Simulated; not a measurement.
## CaSe (001) on Al(100): work function and capacitance

Wanted: Δφ, ε and EOT of CaSe (001) on Al(100).

Main program and level: unnamed code; plane-wave DFT, LDA, built-in PAW.

Report form: the programs' logs are mostly left out.

## (1) Set-up

The cell holds 8 atoms: 8 Al. Cell: a = 4.186 Å, b = 4.186 Å, c = 23.917 Å, α = 90.0°, β = 90.0°, γ = 90.0°. Vacuum lies along c.

## (2) The bare metal

The metal alone, strained to the film's lattice, gives the work function from which the change is counted. The dipole correction removes the false field that a one-sided slab makes across the periodic vacuum, so each face gets a flat vacuum level of its own.

The input, input.yaml:

```yaml
crystal:
  lattice:
    - [4.18607214, 0.0, 0.0]
    - [0.0, 4.18607214, 0.0]
    - [0.0, 0.0, 23.9165008891]
  atoms:
    - { symbol: Al, position: [0.0, 0.5, 0.3763092286] }
    - { symbol: Al, position: [0.5, 0.0, 0.3763092286] }
    - { symbol: Al, position: [0.0, 0.0, 0.4587697429] }
    - { symbol: Al, position: [0.5, 0.5, 0.4587697429] }
    - { symbol: Al, position: [0.0, 0.5, 0.5412302571] }
    - { symbol: Al, position: [0.5, 0.0, 0.5412302571] }
    - { symbol: Al, position: [0.0, 0.0, 0.6236907714] }
    - { symbol: Al, position: [0.5, 0.5, 0.6236907714] }
kpoints:
  mp_grid: { grid: [8, 8, 1] }
hamiltonian:
  xc: lda
scf:
  occupations: { method: fermi_dirac, width: 0.1 }
  convergence: { dr2_threshold: 1.0e-09 }
efield:
  axis: 3
  dipole_correction: true
  ramp_position: 0.97
  ramp_width: 0.06
relax:
  f_tol: 0.01
  max_steps: 90
  constraints: [{ sites: [0, 1, 2, 3] }]
output:
  write_potential: true
  write_density: true
  volumetric_format: npy
```

Launch:

```
> dft run input.yaml --threads 4 --pin off --max-ram 12288MiB --backend cpu --events-out ev --progress --plain --runs-dir out
```

Run time: 7.8 s. Hardware: 4 threads of Arm Neoverse V1, shared host; peak memory 0.56 GiB; 30 s of CPU time.

The steps of the relaxation:

| step | energy less that of the first step (eV) | largest force component (eV/Å) |
| --- | --- | --- |
| 1 | 0.0000 | 0.0480 |
| 2 | -0.0007 | 0.0110 |
| 3 | -0.0008 | 0.0010 |

Forces are held to the 16 operations that the run works with; a distortion that breaks them can't arise in this run.

The atoms that moved most (Å):

| atom | dx | dy | dz | length |
| --- | --- | --- | --- | --- |
| Al5 | 0.000 | 0.000 | -0.017 | 0.017 |
| Al6 | 0.000 | 0.000 | -0.017 | 0.017 |
| Al7 | 0.000 | 0.000 | -0.014 | 0.014 |
| Al8 | 0.000 | 0.000 | -0.014 | 0.014 |

Numbers from this step:

```yaml
energy_at_zero_smearing: -4100.1521 eV
work_function_upper_face: 4.554 eV
dipole_along_the_normal: 5.03e-5 e·Å
```

Running mean over 1.972 and then 2.96 Å of the planar mean; the ramp of the sawtooth is left out. Electron's electrostatic potential energy less the Fermi level against z:

z (Å), electron's electrostatic potential energy less the Fermi level (eV) and a bar from the least value:
```
      3.0       4.55 ##############################
      3.5       4.55 ##############################
      4.0       4.55 ##############################
      4.5       4.55 ##############################
      5.0       4.52 ##############################
      5.5       4.45 ##############################
      6.0       4.22 #############################
      6.5       3.65 ###########################
      7.0       2.69 ########################
      7.5       1.39 ###################
      8.0      -0.03 ###############
      8.5      -1.44 ##########
      9.0      -2.68 ######
      9.5      -3.57 ###
     10.0      -4.08 #
     10.5      -4.26 
     11.0      -4.31 
     11.5      -4.33 
     12.0      -4.34 
     12.5      -4.33 
     13.0      -4.30 
     13.5      -4.23 
     14.0      -4.00 #
     14.5      -3.43 ###
     15.0      -2.45 ######
     15.5      -1.17 ###########
     16.0       0.25 ###############
     16.5       1.66 ####################
     17.0       2.91 ########################
     17.5       3.80 ###########################
     18.0       4.29 #############################
     18.5       4.47 ##############################
     19.0       4.53 ##############################
     19.5       4.55 ##############################
     20.0       4.55 ##############################
     20.5       4.55 ##############################
```

The relaxation took 3 steps and lowered the energy by 7.7e-4 eV; the largest force on the free atoms ends at 9.7e-4 eV/Å.

The work function of the upper face is 4.55 eV.

## (3) Film on the metal, relaxed, 10 atoms, units 1

System of this step: 1 unit of CaSe (001) on Al(100). The cell holds 10 atoms: 8 Al, 1 Ca and 1 Se. Cell: a = 4.186 Å, b = 4.186 Å, c = 26.447 Å, α = 90.0°, β = 90.0°, γ = 90.0°. Regions: metal, 8 atoms (8 Al); film, 2 atoms (1 Ca and 1 Se). Vacuum lies along c.

The structure is relaxed first, because levels and dipoles at a surface follow the positions of the outer atoms.

input.yaml, the sections that differ from step 2:

```yaml
crystal:
  lattice:
    - [4.18607214, 0.0, 0.0]
    - [0.0, 4.18607214, 0.0]
    - [0.0, 0.0, 26.4470008891]
  atoms:
    - { symbol: Al, position: [0.0, 0.5, 0.3403032366] }
    - { symbol: Al, position: [0.5, 0.0, 0.3403032366] }
    - { symbol: Al, position: [0.0, 0.0, 0.41487377] }
    - { symbol: Al, position: [0.5, 0.5, 0.41487377] }
    - { symbol: Al, position: [0.0, 0.5, 0.4894443034] }
    - { symbol: Al, position: [0.5, 0.0, 0.4894443034] }
    - { symbol: Al, position: [0.0, 0.0, 0.5640148368] }
    - { symbol: Al, position: [0.5, 0.5, 0.5640148368] }
    - { symbol: Ca, position: [0.5, 0.5, 0.6596967634] }
    - { symbol: Se, position: [0.0, 0.0, 0.6596967634] }
# kpoints, hamiltonian, scf, efield, relax, output: as in step 2
```

The job ended after 33 s (4 threads; peak memory 0.76 GiB).

Step by step:

| step | energy less that of the first step (eV) | largest force component (eV/Å) |
| --- | --- | --- |
| 1 | 0.0000 | 3.0004 |
| 2 | -0.4655 | 0.5754 |
| 3 | -0.5427 | 0.0815 |
| 4 | -0.5492 | 0.0401 |
| 5 | -0.5496 | 0.0051 |

The run keeps the 8 symmetry operations that it works with, so distortions that break them were not tested.

The atoms that moved most (Å):

| atom | dx | dy | dz | length |
| --- | --- | --- | --- | --- |
| Se10 | 0.000 | 0.000 | 0.349 | 0.349 |
| Al7 | 0.000 | 0.000 | 0.239 | 0.239 |
| Ca9 | 0.000 | 0.000 | 0.225 | 0.225 |
| Al8 | 0.000 | 0.000 | -0.214 | 0.214 |
| Al5 | 0.000 | 0.000 | -0.016 | 0.016 |
| Al6 | 0.000 | 0.000 | -0.016 | 0.016 |

This step gave:

```
energy at zero smearing        : -11259.7588 eV
work function, upper face      : 3.116 eV
work function, lower face      : 4.511 eV
dipole along the normal        : 0.1351 e·Å
step between the vacuum levels : -1.395 eV
```

Running mean over 1.972 and then 2.96 Å of the planar mean; the ramp of the sawtooth is left out. The electron's electrostatic potential energy less the Fermi level by z:

| z (Å) | electron's electrostatic potential energy less the Fermi level (eV) |
| --- | --- |
| 3.5 | 4.51 |
| 4.0 | 4.51 |
| 4.5 | 4.50 |
| 5.0 | 4.48 |
| 5.5 | 4.41 |
| 6.0 | 4.18 |
| 6.5 | 3.62 |
| 7.0 | 2.65 |
| 7.5 | 1.36 |
| 8.0 | -0.0553 |
| 8.5 | -1.45 |
| 9.0 | -2.69 |
| 9.5 | -3.58 |
| 10.0 | -4.08 |
| 10.5 | -4.26 |
| 11.0 | -4.31 |
| 11.5 | -4.34 |
| 12.0 | -4.34 |
| 12.5 | -4.32 |
| 13.0 | -4.26 |
| 13.5 | -4.16 |
| 14.0 | -3.94 |
| 14.5 | -3.51 |
| 15.0 | -3.02 |
| 15.5 | -2.82 |
| 16.0 | -3.01 |
| 16.5 | -3.43 |
| 17.0 | -3.78 |
| 17.5 | -3.84 |
| 18.0 | -3.45 |
| 18.5 | -2.53 |
| 19.0 | -1.15 |
| 19.5 | 0.409 |
| 20.0 | 1.75 |
| 20.5 | 2.59 |
| 21.0 | 2.95 |
| 21.5 | 3.07 |
| 22.0 | 3.10 |
| 22.5 | 3.11 |
| 23.0 | 3.11 |

The relaxation took 5 steps and lowered the energy by 0.55 eV; the largest force on the free atoms ends at 0.0051 eV/Å.

The work function is now 3.12 eV, -1.44 eV from the bare metal.

## (4) Atoms held, 10 atoms, units 1, field 0.1 V/Å

A sawtooth potential applies the field, turning back in the middle of the vacuum. With the dipole correction the typed value is the field outside the slab. The induced dipole is small, so the SCF threshold is tight.

The input, input.yaml:

```yaml
crystal:
  lattice:
    - [4.18607214, 0.0, 0.0]
    - [0.0, 4.18607214, 0.0]
    - [0.0, 0.0, 26.4470008891]
  atoms:
    - { symbol: Al, position: [0.0, 0.5, 0.3403032366] }
    - { symbol: Al, position: [0.5, 0.0, 0.3403032366] }
    - { symbol: Al, position: [0.0, 0.0, 0.41487377] }
    - { symbol: Al, position: [0.5, 0.5, 0.41487377] }
    - { symbol: Al, position: [0.0, 0.5, 0.4888488488] }
    - { symbol: Al, position: [0.5, 0.0, 0.4888488488] }
    - { symbol: Al, position: [0.0, 0.0, 0.573054635] }
    - { symbol: Al, position: [0.5, 0.5, 0.5559400991] }
    - { symbol: Ca, position: [0.5, 0.5, 0.6681928763] }
    - { symbol: Se, position: [0.0, 0.0, 0.6729087363] }
kpoints:
  mp_grid: { grid: [8, 8, 1] }
hamiltonian:
  xc: lda
scf:
  occupations: { method: fermi_dirac, width: 0.1 }
  convergence: { dr2_threshold: 1.0e-10 }
efield:
  axis: 3
  dipole_correction: true
  ramp_position: 0.97
  ramp_width: 0.06
  amplitude: 0.1
output:
  write_potential: true
  write_density: true
  volumetric_format: npy
```

Run time: 12 s. Hardware: 4 threads; peak memory 0.8 GiB.

Numbers from this step:

* energy at zero smearing: -11259.7780 eV
* dipole along the normal: 0.2511 e·Å

The dipole is 0.251 e·Å.

## (5) Single point, 10 atoms, units 1, field -0.1 V/Å

input.yaml, as its differences from that of step 4:

```diff
@@ -28,3 +28,3 @@
   ramp_width: 0.06
-  amplitude: 0.1
+  amplitude: -0.1
 output:
```

It took 12 s on 4 threads; peak memory 0.8 GiB; 48 s of CPU time.

Numbers from this step:

```yaml
energy_at_zero_smearing: -11259.7512 eV
dipole_along_the_normal: 0.01871 e·Å
```

The dipole is 0.0187 e·Å.

## (6) Film on the metal, relaxed, 12 atoms, units 2

System of this step: 2 units of CaSe (001) on Al(100). The cell holds 12 atoms: 8 Al, 2 Ca and 2 Se. Cell: a = 4.186 Å, b = 4.186 Å, c = 29.407 Å, α = 90.0°, β = 90.0°, γ = 90.0°. Regions: metal, 8 atoms (8 Al); film, 4 atoms (2 Ca and 2 Se). Vacuum lies along c.

The next thickness, treated alike, to see whether the work function has settled and what the added layers screen.

The input, input.yaml:

```yaml
crystal:
  lattice:
    - [4.18607214, 0.0, 0.0]
    - [0.0, 4.18607214, 0.0]
    - [0.0, 0.0, 29.4070008891]
  atoms:
    - { symbol: Al, position: [0.0, 0.5, 0.3060495708] }
    - { symbol: Al, position: [0.5, 0.0, 0.3060495708] }
    - { symbol: Al, position: [0.0, 0.0, 0.3731141099] }
    - { symbol: Al, position: [0.5, 0.5, 0.3731141099] }
    - { symbol: Al, position: [0.0, 0.5, 0.4401786491] }
    - { symbol: Al, position: [0.5, 0.0, 0.4401786491] }
    - { symbol: Al, position: [0.0, 0.0, 0.5072431883] }
    - { symbol: Al, position: [0.5, 0.5, 0.5072431883] }
    - { symbol: Ca, position: [0.5, 0.5, 0.5932941259] }
    - { symbol: Se, position: [0.0, 0.0, 0.5932941259] }
    - { symbol: Ca, position: [0.0, 0.0, 0.6939504292] }
    - { symbol: Se, position: [0.5, 0.5, 0.6939504292] }
kpoints:
  mp_grid: { grid: [8, 8, 1] }
hamiltonian:
  xc: lda
scf:
  occupations: { method: fermi_dirac, width: 0.1 }
  convergence: { dr2_threshold: 1.0e-09 }
efield:
  axis: 3
  dipole_correction: true
  ramp_position: 0.97
  ramp_width: 0.06
relax:
  f_tol: 0.01
  max_steps: 90
  constraints: [{ sites: [0, 1, 2, 3] }]
output:
  dos: { projected: true, e_range: [-8, 6] }
  bader: true
  write_potential: true
  write_density: true
  volumetric_format: npy
  elf: true
```

Run time: 88 s. Hardware: 4 threads; peak memory 1.1 GiB.

Relaxation path:

| step | energy less that of the first step (eV) | largest force component (eV/Å) |
| --- | --- | --- |
| 1 | 0.0000 | 3.0617 |
| 2 | -0.5685 | 0.5159 |
| 3 | -0.6412 | 0.0905 |
| 4 | -0.6482 | 0.0424 |
| 5 | -0.6489 | 0.0119 |
| 6 | -0.6490 | 0.0015 |

The run keeps the 8 symmetry operations that it works with, so distortions that break them were not tested.

The atoms that moved most (Å):

| atom | dx | dy | dz | length |
| --- | --- | --- | --- | --- |
| Ca9 | 0.000 | 0.000 | 0.380 | 0.380 |
| Se10 | 0.000 | 0.000 | 0.305 | 0.305 |
| Se12 | 0.000 | 0.000 | 0.303 | 0.303 |
| Ca11 | 0.000 | 0.000 | 0.179 | 0.179 |
| Al8 | 0.000 | 0.000 | -0.174 | 0.174 |
| Al7 | 0.000 | 0.000 | 0.161 | 0.161 |
| Al5 | 0.000 | 0.000 | -0.016 | 0.016 |
| Al6 | 0.000 | 0.000 | -0.016 | 0.016 |

This step gave:

- energy at zero smearing: -18419.7689 eV
- work function, upper face: 3.245 eV
- work function, lower face: 4.515 eV
- dipole along the normal: 0.1230 e·Å
- step between the vacuum levels: -1.270 eV

The density of states has structure finer than the step of the table below, so its rows give means over 0.25 eV, whole bins alone (the curve runs from -8 to 2 eV). Peaks (eV: height): -4.180: 8.42, -4.000: 8.90, -3.440: 9.30, -3.120: 10.6, -2.700: 11.0, -2.530: 12.1, 1.860: 9.84.

The density of states by energy, zero at the Fermi level; means over each step:

energy (eV), density of states (states/eV a cell) and a bar:
```
    -7.75        1.9 ####
    -7.50        1.2 #
    -7.25        0.8 
    -7.00        1.8 ###
    -6.75        2.4 #####
    -6.50        2.7 ######
    -6.25        2.3 #####
    -6.00        2.2 #####
    -5.75        2.4 #####
    -5.50        2.6 ######
    -5.25        2.9 #######
    -5.00        3.6 #########
    -4.75        3.4 #########
    -4.50        4.6 #############
    -4.25        6.6 ###################
    -4.00        6.4 ###################
    -3.75        6.0 #################
    -3.50        6.3 ###################
    -3.25        7.3 ######################
    -3.00        8.5 ##########################
    -2.75        9.8 ##############################
    -2.50        9.6 #############################
    -2.25        6.1 ##################
    -2.00        4.3 ############
    -1.75        3.7 ##########
    -1.50        3.0 #######
    -1.25        3.3 ########
    -1.00        4.0 ###########
    -0.75        4.3 ############
    -0.50        4.0 ###########
    -0.25        3.8 ##########
     0.00        4.1 ###########
     0.25        5.2 ###############
     0.50        5.1 ##############
     0.75        3.9 ##########
     1.00        4.7 #############
     1.25        5.0 ##############
     1.50        7.0 #####################
     1.75        8.1 #########################
```

Projected DOS per atom over height of the atomic layer and energy from the Fermi level. Layers: Al2 Al2 Al2 Al2 CaSe CaSe from below.

Ten even steps from '_' (0.00 states/eV) to '@' (2.16 states/eV), each cell a mean:
```
::::::::__..
::....::____
::....::____
::::::::____
::....::____
::....::____
::....::____
........____
::......____
::::::....++
........==@@
........++++
........----
........++::
........--__
..........__
........____
........____
........____
__......____
____________
__....______
```
Columns: height of the atomic layer (Å) from 9 to 20.6 (not evenly spaced); rows upwards: energy from the Fermi level (eV) from -7.95 to 1.95.

Valence density in the ca plane at fractional y = 0.000, with atoms of Al and Se and Ca within 0.2 Å of it. It is the smooth field of the valence electrons, not physical close to the nuclei.

Values in e/Å³, 6 rows by 16 columns, each cell a mean:
```
 0  0  0  0  0  0  0  3  7  0  2  2  0  0  0  0
 0  0  0  0  0  0  0  0  0  0  0  0  0  0  0  0
 0  0  0  0  0  0  0  0  0  0  0  0  0  0  0  0
 0  0  0  0  0  0  0  0  0  0  0  0  0  0  0  0
 0  0  0  0  0  0  0  0  1  0  0  0  0  0  0  0
 0  0  0  0  0  0  0  4 12  0  3  3  0  0  0  0
```
Columns run along c (16.0 Å, from fractional 0.33 to 0.88 of the cell), rows up along a (4.2 Å). Atoms in or near the plane, at fractional coordinates: Al at (0.37, 0.00), Al at (0.44, 0.50), Al at (0.51, 0.00), Se at (0.60, 0.00), Ca at (0.70, 0.00).

ELF in the ca plane at fractional y = 0.000, with atoms of Al and Se and Ca within 0.2 Å of it. It is the smooth field of the valence electrons, not physical close to the nuclei.

Ten even steps from '0' (0.00) to '9' (0.85), each cell a mean:
```
22246511046532246211267885369823999982000000
55456743467644457644555788899721699840000000
87666766677765556776533589998510133100000000
84356544467632565554321256765210000000000000
42225533356211255322110012221000000000000000
33414432355121155322110001111000001100000000
62136543456411365433211134543100000000000000
87667655567755666666422478887410001000000000
66666765577655457766544789998620367510000000
33346620257533356411366887689722899961000000
22235402136432245133277883159834999983000000
```
Columns run along c (16.0 Å, from fractional 0.29 to 0.83 of the cell), rows up along a (4.2 Å). Atoms in or near the plane, at fractional coordinates: Al at (0.31, 0.50), Al at (0.37, 0.00), Al at (0.44, 0.50), Al at (0.51, 0.00), Se at (0.60, 0.00), Ca at (0.70, 0.00).

Electrostatic potential energy in the ca plane at fractional y = 0.000, with atoms of Al and Se and Ca within 0.2 Å of it. With pseudopotentials it is smooth inside the atoms' cores, unlike the true potential.

Values in eV, 6 rows by 16 columns, each cell a mean:
```
  4  -1 -13  -9   3   1 -13 -11  -5 -13  -7  -9 -21  -6   3   5
 -7  -3  -3  -1  -7  -2  -2   0   3  -3   2   1  -5   1   4   5
-11 -11   3  -2 -11 -10   4   5   5   4   4   4   4   4   5   5
-13 -10   3  -1 -13  -9   3   4   5   4   4   4   3   4   5   5
 -2  -1  -7  -3  -2   0  -6  -3   1  -9   0  -2 -11  -1   4   5
  4  -2 -11 -10   3   0 -12 -12  -7 -10  -9 -11 -22  -8   3   5
```
Columns run along c (16.0 Å, from fractional 0.29 to 0.83 of the cell; values clipped at the 3rd and 97th percentile), rows up along a (4.2 Å). Atoms in or near the plane, at fractional coordinates: Al at (0.31, 0.50), Al at (0.37, 0.00), Al at (0.44, 0.50), Al at (0.51, 0.00), Se at (0.60, 0.00), Ca at (0.70, 0.00).

The relaxation took 6 steps and lowered the energy by 0.65 eV; the largest force on the free atoms ends at 0.0015 eV/Å.

The work function is now 3.24 eV, -1.31 eV from the bare metal.

## (7) Atoms held, 12 atoms, units 2, field 0.1 V/Å

The input, input.yaml:

```yaml
crystal:
  lattice:
    - [4.18607214, 0.0, 0.0]
    - [0.0, 4.18607214, 0.0]
    - [0.0, 0.0, 29.4070008891]
  atoms:
    - { symbol: Al, position: [0.0, 0.5, 0.3060495708] }
    - { symbol: Al, position: [0.5, 0.0, 0.3060495708] }
    - { symbol: Al, position: [0.0, 0.0, 0.3731141099] }
    - { symbol: Al, position: [0.5, 0.5, 0.3731141099] }
    - { symbol: Al, position: [0.0, 0.5, 0.4396207244] }
    - { symbol: Al, position: [0.5, 0.0, 0.4396207244] }
    - { symbol: Al, position: [0.0, 0.0, 0.5127331194] }
    - { symbol: Al, position: [0.5, 0.5, 0.5013125871] }
    - { symbol: Ca, position: [0.5, 0.5, 0.6062240318] }
    - { symbol: Se, position: [0.0, 0.0, 0.6036492591] }
    - { symbol: Ca, position: [0.0, 0.0, 0.7000520773] }
    - { symbol: Se, position: [0.5, 0.5, 0.7042418399] }
kpoints:
  mp_grid: { grid: [8, 8, 1] }
hamiltonian:
  xc: lda
scf:
  occupations: { method: fermi_dirac, width: 0.1 }
  convergence: { dr2_threshold: 1.0e-10 }
efield:
  axis: 3
  dipole_correction: true
  ramp_position: 0.97
  ramp_width: 0.06
  amplitude: 0.1
output:
  write_potential: true
  write_density: true
  volumetric_format: npy
```

Run time: 23 s. Hardware: 4 threads; peak memory 1.1 GiB.

The dipole is 0.262 e·Å.

## (8) Single point, 12 atoms, units 2, field -0.1 V/Å

input.yaml, as its differences from that of step 7:

```diff
@@ -30,3 +30,3 @@
   ramp_width: 0.06
-  amplitude: 0.1
+  amplitude: -0.1
 output:
```

The job ended after 24 s (4 threads; peak memory 1.1 GiB; 95 s of CPU time).

The dipole is -0.0159 e·Å.

[end of part 1 of 2]

[Logs are printed without paths, hosts, clocks, repeated set-up lines and the standing remarks that a program may print on its own settings, such as how far it seeks lower states.]

[Hosts, paths, dates, database ids (printed as entryN), source tags and the programs' standing remarks are cut or masked in the printed files.]

[Maps of the electrostatic potential energy from the program leave out the sawtooth potential of an applied field or a dipole correction, so their vacuum need not be flat; planar profiles and work functions include it.]
